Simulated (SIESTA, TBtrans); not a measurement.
## 2 layers of HfN(001) between W(100) leads (relaxed at zero bias, lead layers held): electron transport, first of a series

How does the conductance change along a series of junctions, the first being 2 layers of HfN(001) between W(100) leads (relaxed at zero bias, lead layers held)? The current runs along the third cell vector; the first and last atoms are layers of the leads.

Method: PBE, numerical atomic orbitals (DZP), PseudoDojo norm-conserving files converted to PSML; Green functions with half-infinite leads, in the first sound run; inputs show where later runs differ, in SIESTA 5.4.2 and TBtrans 5.4.2.

### 1. The starting structure

The cell holds 16 atoms: 12 W, 2 N and 2 Hf. Its edges and angles: a = 3.180 Å, b = 3.180 Å, c = 24.060 Å, α = 90.0°, β = 90.0°, γ = 90.0°. Regions: left electrode layer, 4 atoms (4 W); scattering region, 8 atoms (4 W, 2 N and 2 Hf); right electrode layer, 4 atoms (4 W). The structure's axis is c.

As a file:

```cif
data_structure
_symmetry_space_group_name_H-M 'P 1'
_symmetry_Int_Tables_number 1
_cell_length_a 3.1800
_cell_length_b 3.1800
_cell_length_c 24.0600
_cell_angle_alpha 90.000
_cell_angle_beta 90.000
_cell_angle_gamma 90.000
_cell_volume 243.30
loop_
_atom_site_label
_atom_site_type_symbol
_atom_site_fract_x
_atom_site_fract_y
_atom_site_fract_z
_atom_site_occupancy
W1 W 0.00000 0.00000 0.03304 1
W2 W 0.50000 0.50000 0.09913 1
W3 W 0.00000 0.00000 0.16521 1
W4 W 0.50000 0.50000 0.23130 1
W5 W 0.00000 0.00000 0.29738 1
W6 W 0.50000 0.50000 0.36347 1
N7 N 0.50000 0.50000 0.45283 1
Hf8 Hf 0.00000 0.00000 0.45283 1
N9 N 0.00000 0.00000 0.54717 1
Hf10 Hf 0.50000 0.50000 0.54717 1
W11 W 0.00000 0.00000 0.63653 1
W12 W 0.50000 0.50000 0.70262 1
W13 W 0.00000 0.00000 0.76870 1
W14 W 0.50000 0.50000 0.83479 1
W15 W 0.00000 0.00000 0.90087 1
W16 W 0.50000 0.50000 0.96696 1
```

### 2. Relaxation with the leads held

Contact distances set the coupling to the leads, so they are relaxed before any transport step; the lead layers are held so that they stay copies of the electrode cell.

File RELAX.fdf:

```
SystemLabel RELAX
NumberOfAtoms 16
NumberOfSpecies 3
%block ChemicalSpeciesLabel
  1 74 W
  2 7 N
  3 72 Hf
%endblock ChemicalSpeciesLabel
LatticeConstant 1.0 Ang
%block LatticeVectors
  3.180000 0.000000 0.000000
  0.000000 3.180000 0.000000
  0.000000 0.000000 24.060000
%endblock LatticeVectors
AtomicCoordinatesFormat Ang
%block AtomicCoordinatesAndAtomicSpecies
  0.000000 0.000000 0.795000 1
  1.590000 1.590000 2.385000 1
  0.000000 0.000000 3.975000 1
  1.590000 1.590000 5.565000 1
  0.000000 0.000000 7.155000 1
  1.590000 1.590000 8.745000 1
  1.590000 1.590000 10.895000 2
  0.000000 0.000000 10.895000 3
  0.000000 0.000000 13.165000 2
  1.590000 1.590000 13.165000 3
  0.000000 0.000000 15.315000 1
  1.590000 1.590000 16.905000 1
  0.000000 0.000000 18.495000 1
  1.590000 1.590000 20.085000 1
  0.000000 0.000000 21.675000 1
  1.590000 1.590000 23.265000 1
%endblock AtomicCoordinatesAndAtomicSpecies
XC.Functional GGA
XC.Authors PBE
PAO.BasisSize DZP
PAO.EnergyShift 0.01 Ry
PAO.SplitNorm 0.15
Mesh.Cutoff 200 Ry
ElectronicTemperature 1200 K
Spin non-polarized
MaxSCFIterations 100
SCF.MustConverge false
SCF.DM.Tolerance 0.001
SCF.H.Tolerance 0.01 eV
SCF.Mixer.Method Pulay
SCF.Mixer.Weight 0.1
SCF.Mixer.History 8
WriteMullikenPop 1
%block kgrid.MonkhorstPack
  4 0 0 0.0
  0 4 0 0.0
  0 0 1 0.0
%endblock kgrid.MonkhorstPack
Diag.ParallelOverK true
MD.TypeOfRun Broyden
MD.Steps 14
MD.MaxForceTol 0.1 eV/Ang
MD.MaxDispl 0.15 Ang
Geometry.Must.Converge false
WriteForces true
WriteMDXmol true
%block Geometry.Constraints
  atom [1 -- 4]
  atom [13 -- 16]
%endblock Geometry.Constraints
```

Run with:

```console
$ OMP_NUM_THREADS=1 mpirun -n 4 siesta RELAX.fdf > rlx0.out
```

The log of the run:

```text
[set-up: chosen lines alone; mixer, timer, moment and ruler lines and repeats of a warning are left out throughout]
                           *  WELCOME TO SIESTA  *
reinit: Reading from file RELAX.fdf
reinit: System Label: RELAX
Semicore shell(s) with  8 electrons included in the valence for W
Semicore shell(s) with  8 electrons included in the valence for Hf
%block PAO.Basis                 # Define Basis set
# WARNING: This information might be incomplete!
W                     5                    # Species label, number of l-shells
 n=5   0   1                         # n, l, Nzeta
   2.777
   1.000
 n=6   0   2                         # n, l, Nzeta
   6.681      4.937
   1.000      1.000
 n=5   1   1                         # n, l, Nzeta
   3.293
   1.000
 n=6   1   1                         # n, l, Nzeta
   6.681
   1.000
 n=5   2   2                         # n, l, Nzeta
   5.647      3.913
   1.000      1.000
N                     2                    # Species label, number of l-shells
 n=2   0   2                         # n, l, Nzeta
   3.944      2.617
   1.000      1.000
 n=2   1   2 P   1                   # n, l, Nzeta, Polarization, NzetaPol
   4.781      3.167
   1.000      1.000
Hf                    5                    # Species label, number of l-shells
 n=5   0   1                         # n, l, Nzeta
   2.943
   1.000
 n=6   0   2                         # n, l, Nzeta
   7.138      5.323
   1.000      1.000
 n=5   1   1                         # n, l, Nzeta
   3.525
   1.000
 n=6   1   1                         # n, l, Nzeta
   7.138
   1.000
 n=5   2   2                         # n, l, Nzeta
   6.615      4.663
   1.000      1.000
%endblock PAO.Basis
siesta: System type = bulk
initatomlists: Number of atoms, orbitals, and projectors:     16   292   464
redata: Spin configuration                          = none
redata: Mesh Cutoff                                 =   200.0000 Ry
redata: Max. number of SCF Iter                     =      100
Total number of electrons:   202.000000
siesta: k-grid: Number of k-points = 11
  [ 1 -- 4 ]
  [ 13 -- 16 ]
                        Begin Broyden opt. move =      0
Attempting to read DM from file... Failed...
InitMesh: MESH = 30 x 30 x 216 = 194400
InitMesh: Mesh cutoff (required, used) =   200.000   222.750 Ry
[...]
iscf     Eharris(eV)        E_KS(eV)     FreeEng(eV)     dDmax    Ef(eV) dHmax(eV)
   scf:    1   -28274.968000   -28365.364678   -28365.573367  1.510819 -2.315353 37.029727
   scf:    2   -24954.663553   -27321.440646   -27321.870702  0.824567 -2.444136212.361335
   scf:    3   -28178.559453   -28378.752839   -28378.972686  0.886510 -2.482429 26.839407
   scf:    4   -28394.437773   -28388.654649   -28388.893408  0.089640 -2.551892 13.071381
   scf:    5   -28394.508210   -28394.352094   -28394.624851  0.096225 -2.698243  7.523884
   scf:    6   -28397.216410   -28396.166678   -28396.449219  0.088241 -2.888229  4.378082
   scf:    7   -28396.889720   -28396.904624   -28397.170778  0.042596 -2.987461  2.145917
   scf:    8   -28396.740303   -28396.948779   -28397.210301  0.043773 -3.115464  3.216439
   scf:    9   -28395.368471   -28396.771772   -28397.053213  0.035374 -3.110099  4.448899
   scf:   10   -28397.161328   -28397.177883   -28397.448305  0.023640 -3.116969  0.270018
   scf:   11   -28397.178908   -28397.179169   -28397.449556  0.002099 -3.116167  0.152550
   scf:   12   -28397.178700   -28397.179532   -28397.450340  0.003213 -3.117201  0.144295
[... further lines left out ...]
   scf:    3   -28398.499913   -28397.670620   -28397.869497  0.215765 -3.108059  0.964936
   scf:    4   -28397.640765   -28397.690499   -28397.892095  0.010935 -3.108916  1.010764
   scf:    5   -28397.665982   -28397.700871   -28397.903028  0.005316 -3.107077  0.973627
   scf:    6   -28397.734541   -28397.732244   -28397.934329  0.005825 -3.102736  0.287843
   scf:    7   -28397.749283   -28397.742905   -28397.944726  0.006851 -3.104206  0.098037
   scf:    8   -28397.744849   -28397.744352   -28397.946371  0.003466 -3.103804  0.087114
   scf:    9   -28397.744596   -28397.744512   -28397.946563  0.000435 -3.103540  0.053570
   scf:   10   -28397.744774   -28397.744671   -28397.946715  0.000735 -3.103211  0.032083
   scf:   11   -28397.744892   -28397.744786   -28397.946814  0.001006 -3.103006  0.020956
   scf:   12   -28397.744903   -28397.744849   -28397.946868  0.001041 -3.102842  0.010709
   scf:   13   -28397.744904   -28397.744879   -28397.946885  0.000634 -3.102712  0.003200
SCF Convergence by DM+H criterion
max |DM_out - DM_in|         :     0.0006342952
max |H_out - H_in|      (eV) :     0.0031997383
SCF cycle converged after 13 iterations
[...]
siesta: E_KS(eV) =           -28397.7449
[...]
Max    0.914216    constrained
[...]
Begin Broyden opt. move =      3
[...]
InitMesh: MESH = 30 x 30 x 216 = 194400
InitMesh: Mesh cutoff (required, used) =   200.000   222.750 Ry
[...]
iscf     Eharris(eV)        E_KS(eV)     FreeEng(eV)     dDmax    Ef(eV) dHmax(eV)
   scf:    1   -28386.507968   -28393.879448   -28394.110180  0.070697 -3.183015 13.161071
   scf:    2    88005.477796    10260.492140    10260.254508  7.150754 -3.313374**********
   scf:    3   -28429.858421   -28397.247346   -28397.451027  7.148019 -3.162882  5.255960
   scf:    4   -28397.477246   -28397.365909   -28397.568130  0.003608 -3.159443  4.625253
   scf:    5   -28397.738298   -28397.586388   -28397.785280  0.007068 -3.152108  3.411526
   scf:    6   -28397.806564   -28397.718987   -28397.915749  0.004363 -3.147506  2.205007
   scf:    7   -28397.844907   -28397.819487   -28398.012588  0.011334 -3.136418  0.225321
   scf:    8   -28397.771137   -28397.807507   -28397.998851  0.006702 -3.130392  0.913670
   scf:    9   -28397.822572   -28397.815891   -28398.007695  0.001681 -3.132278  0.612250
   scf:   10   -28397.821582   -28397.822132   -28398.014915  0.003277 -3.136089  0.016760
   scf:   11   -28397.822099   -28397.822126   -28398.014957  0.000766 -3.136432  0.014941
   scf:   12   -28397.822198   -28397.822164   -28398.014971  0.000251 -3.136496  0.011776
   scf:   13   -28397.822171   -28397.822169   -28398.014988  0.000693 -3.136819  0.004796
SCF Convergence by DM+H criterion
max |DM_out - DM_in|         :     0.0006927719
max |H_out - H_in|      (eV) :     0.0047955241
SCF cycle converged after 13 iterations
[...]
siesta: E_KS(eV) =           -28397.8222
[...]
Max    0.080043    constrained
[...]
outcoor: Relaxed atomic coordinates (Ang):
[...]
siesta: Final energy (eV):
siesta:  Band Struct. =   -6147.769004
siesta:       Kinetic =    7785.308272
siesta:       Hartree =    3951.972568
siesta:         Edftu =       0.000000
siesta:       Eso     =       0.000000
siesta:    Ext. field =       0.000000
siesta:         Exch. =   -5918.108345
siesta:         Corr. =    -431.750585
siesta:     Bulk bias =       0.000000
siesta:   Exch.-corr. =   -6349.858930
siesta:  Ion-electron =  -17433.870289
siesta:       Ion-ion =  -16351.373789
siesta:       Ekinion =       0.000000
siesta: D3 dispersion =       0.000000
siesta:         Total =  -28397.822169
siesta:         Fermi =      -3.136819
siesta: Atomic forces (eV/Ang):
siesta:      1   -0.000000   -0.000000   -0.098905
siesta:      2    0.000000    0.000000    0.082360
siesta:      3   -0.000000   -0.000000    0.169356
siesta:      4    0.000000    0.000000    0.346166
siesta:      5    0.000000    0.000000    0.060929
siesta:      6   -0.000000   -0.000000   -0.079855
siesta:      7    0.000000   -0.000000    0.030467
siesta:      8   -0.000000    0.000000   -0.066963
siesta:      9   -0.000000    0.000000   -0.030537
siesta:     10   -0.000000   -0.000000    0.066650
siesta:     11    0.000000   -0.000000    0.080043
siesta:     12   -0.000000    0.000000   -0.061197
siesta:     13   -0.000000   -0.000000   -0.346139
siesta:     14    0.000000    0.000000   -0.169184
siesta:     15   -0.000000   -0.000000   -0.082257
siesta:     16    0.000000    0.000000    0.099036
siesta: ----------------------------------------
siesta:    Tot    0.000000    0.000000   -0.000030
[...]
WARNING: BASIS_ENTHALPY and BASIS_HARRIS_ENTHALPY files are deprecated. They will be removed in future releases.
[...]
Mulliken Atomic Populations:
Atom #   charge [q] valence [e]  Species
     1    -0.002182   14.002182  W
     2    -0.000001   14.000001  W
     3    -0.010147   14.010147  W
     4    -0.003230   14.003230  W
     5     0.039838   13.960162  W
     6     0.225812   13.774188  W
     7    -0.786918    5.786918  N
     8     0.536848   11.463152  Hf
     9    -0.786919    5.786919  N
    10     0.536828   11.463172  Hf
    11     0.225806   13.774194  W
    12     0.039837   13.960163  W
    13    -0.003242   14.003242  W
    14    -0.010149   14.010149  W
    15     0.000002   13.999998  W
    16    -0.002185   14.002185  W
--------------------
 Total     0.000000
[...]
Job completed
Job completed
```

Wall time 70 s (4 MPI ranks of Arm Neoverse V1, shared host); peak memory 1 GiB.

Step by step:

```tsv
step	energy less that of the first step (eV)
1	0.0000
2	-0.2316
3	-0.5639
```

The atoms that moved most (Å):

```tsv
atom	dx	dy	dz	length
Hf10	0.000	0.000	0.164	0.164
Hf8	0.000	0.000	-0.164	0.164
N9	0.000	0.000	-0.100	0.100
N7	0.000	0.000	0.100	0.100
W5	0.000	0.000	0.058	0.058
W12	0.000	0.000	-0.058	0.058
W6	0.000	0.000	-0.020	0.020
W11	0.000	0.000	0.020	0.020
```

The relaxed structure:

```xyz
16
Lattice="3.1800 0.0000 0.0000 0.0000 3.1800 0.0000 0.0000 0.0000 24.0600" Properties=species:S:1:pos:R:3 pbc="T T T"
W     0.0000    0.0000    0.7950
W     1.5900    1.5900    2.3850
W     0.0000    0.0000    3.9750
W     1.5900    1.5900    5.5650
W     0.0000    0.0000    7.2126
W     1.5900    1.5900    8.7251
N     1.5900    1.5900   10.9948
Hf    0.0000    0.0000   10.7314
N     0.0000    0.0000   13.0652
Hf    1.5900    1.5900   13.3287
W     0.0000    0.0000   15.3349
W     1.5900    1.5900   16.8474
W     0.0000    0.0000   18.4950
W     1.5900    1.5900   20.0850
W     0.0000    0.0000   21.6750
W     1.5900    1.5900   23.2650
```

Numbers from this step:

```yaml
free_energy: -28398.0150 eV
fermi_energy: -3.137 eV
orbitals: 292
largest_force_component_on_a_free_atom: 0.08004 eV/Å
geometry_steps: 4
```

The path lists 3 of the run's 4 geometries; the energy of the last one is missing from the table. From the first geometry to the last the energy changes by -0.641 eV.

### 3. The electrode

This step: PBE, numerical atomic orbitals (DZP), PseudoDojo norm-conserving files converted to PSML; periodic bulk run (SIESTA 5.4.2).

System of this step: principal layer of the lead. The cell holds 4 atoms: 4 W. Cell: a = 3.180 Å, b = 3.180 Å, c = 6.360 Å, α = 90.0°, β = 90.0°, γ = 90.0°. The structure's axis is c.

The half-infinite leads enter through self-energies, which come from the Hamiltonian of one bulk principal layer. This run also gives the lead's Fermi level, to which the junction is matched.

File ELEC.fdf:

```
SystemLabel ELEC
NumberOfAtoms 4
NumberOfSpecies 3
%block ChemicalSpeciesLabel
  1 74 W
  2 7 N
  3 72 Hf
%endblock ChemicalSpeciesLabel
LatticeConstant 1.0 Ang
%block LatticeVectors
  3.180000 0.000000 0.000000
  0.000000 3.180000 0.000000
  0.000000 0.000000 6.360000
%endblock LatticeVectors
AtomicCoordinatesFormat Ang
%block AtomicCoordinatesAndAtomicSpecies
  0.000000 0.000000 0.795000 1
  1.590000 1.590000 2.385000 1
  0.000000 0.000000 3.975000 1
  1.590000 1.590000 5.565000 1
%endblock AtomicCoordinatesAndAtomicSpecies
XC.Functional GGA
XC.Authors PBE
PAO.BasisSize DZP
PAO.EnergyShift 0.01 Ry
PAO.SplitNorm 0.15
Mesh.Cutoff 300 Ry
ElectronicTemperature 300 K
Spin non-polarized
MaxSCFIterations 200
SCF.MustConverge true
SCF.DM.Tolerance 0.0001
SCF.H.Tolerance 0.001 eV
SCF.Mixer.Method Pulay
SCF.Mixer.Weight 0.05
SCF.Mixer.History 10
WriteMullikenPop 1
%block kgrid.MonkhorstPack
  8 0 0 0.0
  0 8 0 0.0
  0 0 16 0.0
%endblock kgrid.MonkhorstPack
Diag.ParallelOverK true
TS.HS.Save true
TS.DE.Save true
```

Run with:

```console
$ OMP_NUM_THREADS=1 mpirun -n 4 siesta ELEC.fdf > s0.lead.out
```

The log of the run:

```text
[set-up: chosen lines alone; mixer, timer, moment and ruler lines and repeats of a warning are left out throughout]
                           *  WELCOME TO SIESTA  *
reinit: Reading from file ELEC.fdf
reinit: System Label: ELEC
Semicore shell(s) with  8 electrons included in the valence for W
Semicore shell(s) with  8 electrons included in the valence for Hf
%block PAO.Basis                 # Define Basis set
# WARNING: This information might be incomplete!
W                     5                    # Species label, number of l-shells
 n=5   0   1                         # n, l, Nzeta
   2.777
   1.000
 n=6   0   2                         # n, l, Nzeta
   6.681      4.937
   1.000      1.000
 n=5   1   1                         # n, l, Nzeta
   3.293
   1.000
 n=6   1   1                         # n, l, Nzeta
   6.681
   1.000
 n=5   2   2                         # n, l, Nzeta
   5.647      3.913
   1.000      1.000
N                     2                    # Species label, number of l-shells
 n=2   0   2                         # n, l, Nzeta
   3.944      2.617
   1.000      1.000
 n=2   1   2 P   1                   # n, l, Nzeta, Polarization, NzetaPol
   4.781      3.167
   1.000      1.000
Hf                    5                    # Species label, number of l-shells
 n=5   0   1                         # n, l, Nzeta
   2.943
   1.000
 n=6   0   2                         # n, l, Nzeta
   7.138      5.323
   1.000      1.000
 n=5   1   1                         # n, l, Nzeta
   3.525
   1.000
 n=6   1   1                         # n, l, Nzeta
   7.138
   1.000
 n=5   2   2                         # n, l, Nzeta
   6.615      4.663
   1.000      1.000
%endblock PAO.Basis
siesta: System type = bulk
initatomlists: Number of atoms, orbitals, and projectors:      4    76   128
redata: Spin configuration                          = none
redata: Mesh Cutoff                                 =   300.0000 Ry
redata: Max. number of SCF Iter                     =      200
Total number of electrons:    56.000000
siesta: k-grid: Number of k-points = 552
Attempting to read DM from file... Failed...
InitMesh: MESH = 36 x 36 x 72 = 93312
InitMesh: Mesh cutoff (required, used) =   300.000   354.203 Ry
[...]
iscf     Eharris(eV)        E_KS(eV)     FreeEng(eV)     dDmax    Ef(eV) dHmax(eV)
   scf:    1    -8237.980318    -8250.429054    -8250.434503  1.042018 -1.916821  5.310573
   scf:    2    -8251.131238    -8250.782731    -8250.788325  0.024526 -1.990809  4.900711
   scf:    3    -8254.076432    -8252.821178    -8252.827722  0.252686 -2.903565  0.051881
   scf:    4    -8252.821133    -8252.821765    -8252.828299  0.008638 -2.871505  0.130220
   scf:    5    -8252.823413    -8252.822672    -8252.829188  0.009992 -2.898932  0.016207
   scf:    6    -8252.822678    -8252.822675    -8252.829191  0.000231 -2.899549  0.014236
   scf:    7    -8252.822702    -8252.822692    -8252.829206  0.000664 -2.903744  0.000433
mix: Pulay -- inversion failed, > SVD [rank/size] 3 / 6
   scf:    8    -8252.822692    -8252.822692    -8252.829206  0.000024 -2.903667  0.000176
SCF Convergence by DM+H criterion
max |DM_out - DM_in|         :     0.0000240705
max |H_out - H_in|      (eV) :     0.0001758656
SCF cycle converged after 8 iterations
[...]
siesta: E_KS(eV) =            -8252.8227
[...]
Max    0.000000    constrained
[...]
siesta: Final energy (eV):
siesta:  Band Struct. =   -1764.155990
siesta:       Kinetic =    2203.807089
siesta:       Hartree =     878.227386
siesta:         Edftu =       0.000000
siesta:       Eso     =       0.000000
siesta:    Ext. field =       0.000000
siesta:         Exch. =   -1679.857785
siesta:         Corr. =    -122.058382
siesta:     Bulk bias =       0.000000
siesta:   Exch.-corr. =   -1801.916167
siesta:  Ion-electron =   -4484.755586
siesta:       Ion-ion =   -5048.185414
siesta:       Ekinion =       0.000000
siesta: D3 dispersion =       0.000000
siesta:         Total =   -8252.822692
siesta:         Fermi =      -2.903667
[...]
WARNING: BASIS_ENTHALPY and BASIS_HARRIS_ENTHALPY files are deprecated. They will be removed in future releases.
[...]
Mulliken Atomic Populations:
Atom #   charge [q] valence [e]  Species
     1    -0.000000   14.000000  W
     2    -0.000000   14.000000  W
     3     0.000000   14.000000  W
     4     0.000000   14.000000  W
--------------------
 Total     0.000000
[...]
Job completed
Job completed
```

Run time: 15 s. Hardware: 4 MPI ranks; peak memory 0.78 GiB.

This step gave:

```yaml
free_energy: -8252.8292 eV
fermi_energy: -2.904 eV
orbitals: 76
largest_coupling_past_the_next_principal_layer: 0 eV
```

SIESTA lists orbital radii in bohr. The longest on the lead's atoms, 6.68 bohr, is 3.54 Å, so two such orbitals overlap up to 7.07 Å; the nearest atoms of layers two apart are 8.26 Å apart. The projectors of the pseudopotentials let the Hamiltonian reach a little farther than the overlap.

The open system couples each principal layer to its neighbours alone. The stored Hamiltonian has no element past the next layer.

(Continued in part 2 of 3.)

[Logs are printed without paths, hosts, clocks, repeated set-up lines and the standing remarks that a program may print on its own settings, such as how far it seeks lower states.]

[Hosts, paths, dates, database ids (printed as entryN), source tags and the programs' standing remarks are cut or masked in the printed files.]

[The hand estimate by Mott's formula is printed only where it lies within 25 % of the full integral.]
